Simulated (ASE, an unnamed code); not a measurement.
# Settings and their price: Ge/Sn superlattice along [111] (48 atoms)

The cell holds 48 atoms: 18 Ge and 30 Sn. Its edges and angles: a = 4.001 Å, b = 4.001 Å, c = 91.375 Å, α = 90.0°, β = 90.0°, γ = 120.0°. It derives from Ge and Sn. Diamond-structure lattice with in-plane constant 5.658 Å; 3 periods of Ge and 5 of Sn along [111], 1 x 1 in-plane cells; the two parts stretched along z by 1.0 and 1.2648; not relaxed, displaced by a Gaussian of 0.02 Å. Regions: Ge, 18 atoms (18 Ge); Sn, 30 atoms (30 Sn).

Geometry: as in the input.

Reference run: Kohn-Sham DFT, PBE, PAW (set soft_2), plane waves (unnamed code), cutoff 420 eV, k-mesh 4×4×1, gaussian smearing of 0.05 eV.

```
r.m.s. force component                           : 1.54 eV/Å
pressure                                         : 16.64 GPa
spacing of highest filled and lowest empty level : 0.0059 eV
SCF cycles                                       : 11
time                                             : 6.6 min on 4 threads of Arm Neoverse V2, shared host
```

Variants, in no order:
A. cutoff 500 eV
B. support functions medium
C. Γ point alone
D. cutoff 200 eV

Q: Order the variants from the smallest to the largest r.m.s. change of the forces.

A, B, D, C.

```tsv
variant	Δ force, r.m.s. (meV/Å)	share of r.m.s. force (%)
A. cutoff 500 eV	0.36	0.0234
B. support functions medium	0.617	0.04
D. cutoff 200 eV	152	9.89
C. Γ point alone	654	42.5
```

The cell is under 6 Å thick along two periodic directions, so every atom has periodic images of itself close by, which move with it.

[Logs are printed without paths, hosts, clocks, repeated set-up lines and the standing remarks that a program may print on its own settings, such as how far it seeks lower states.]

[Hosts, paths, dates, database ids (printed as entryN), source tags and the programs' standing remarks are cut or masked in the printed files.]
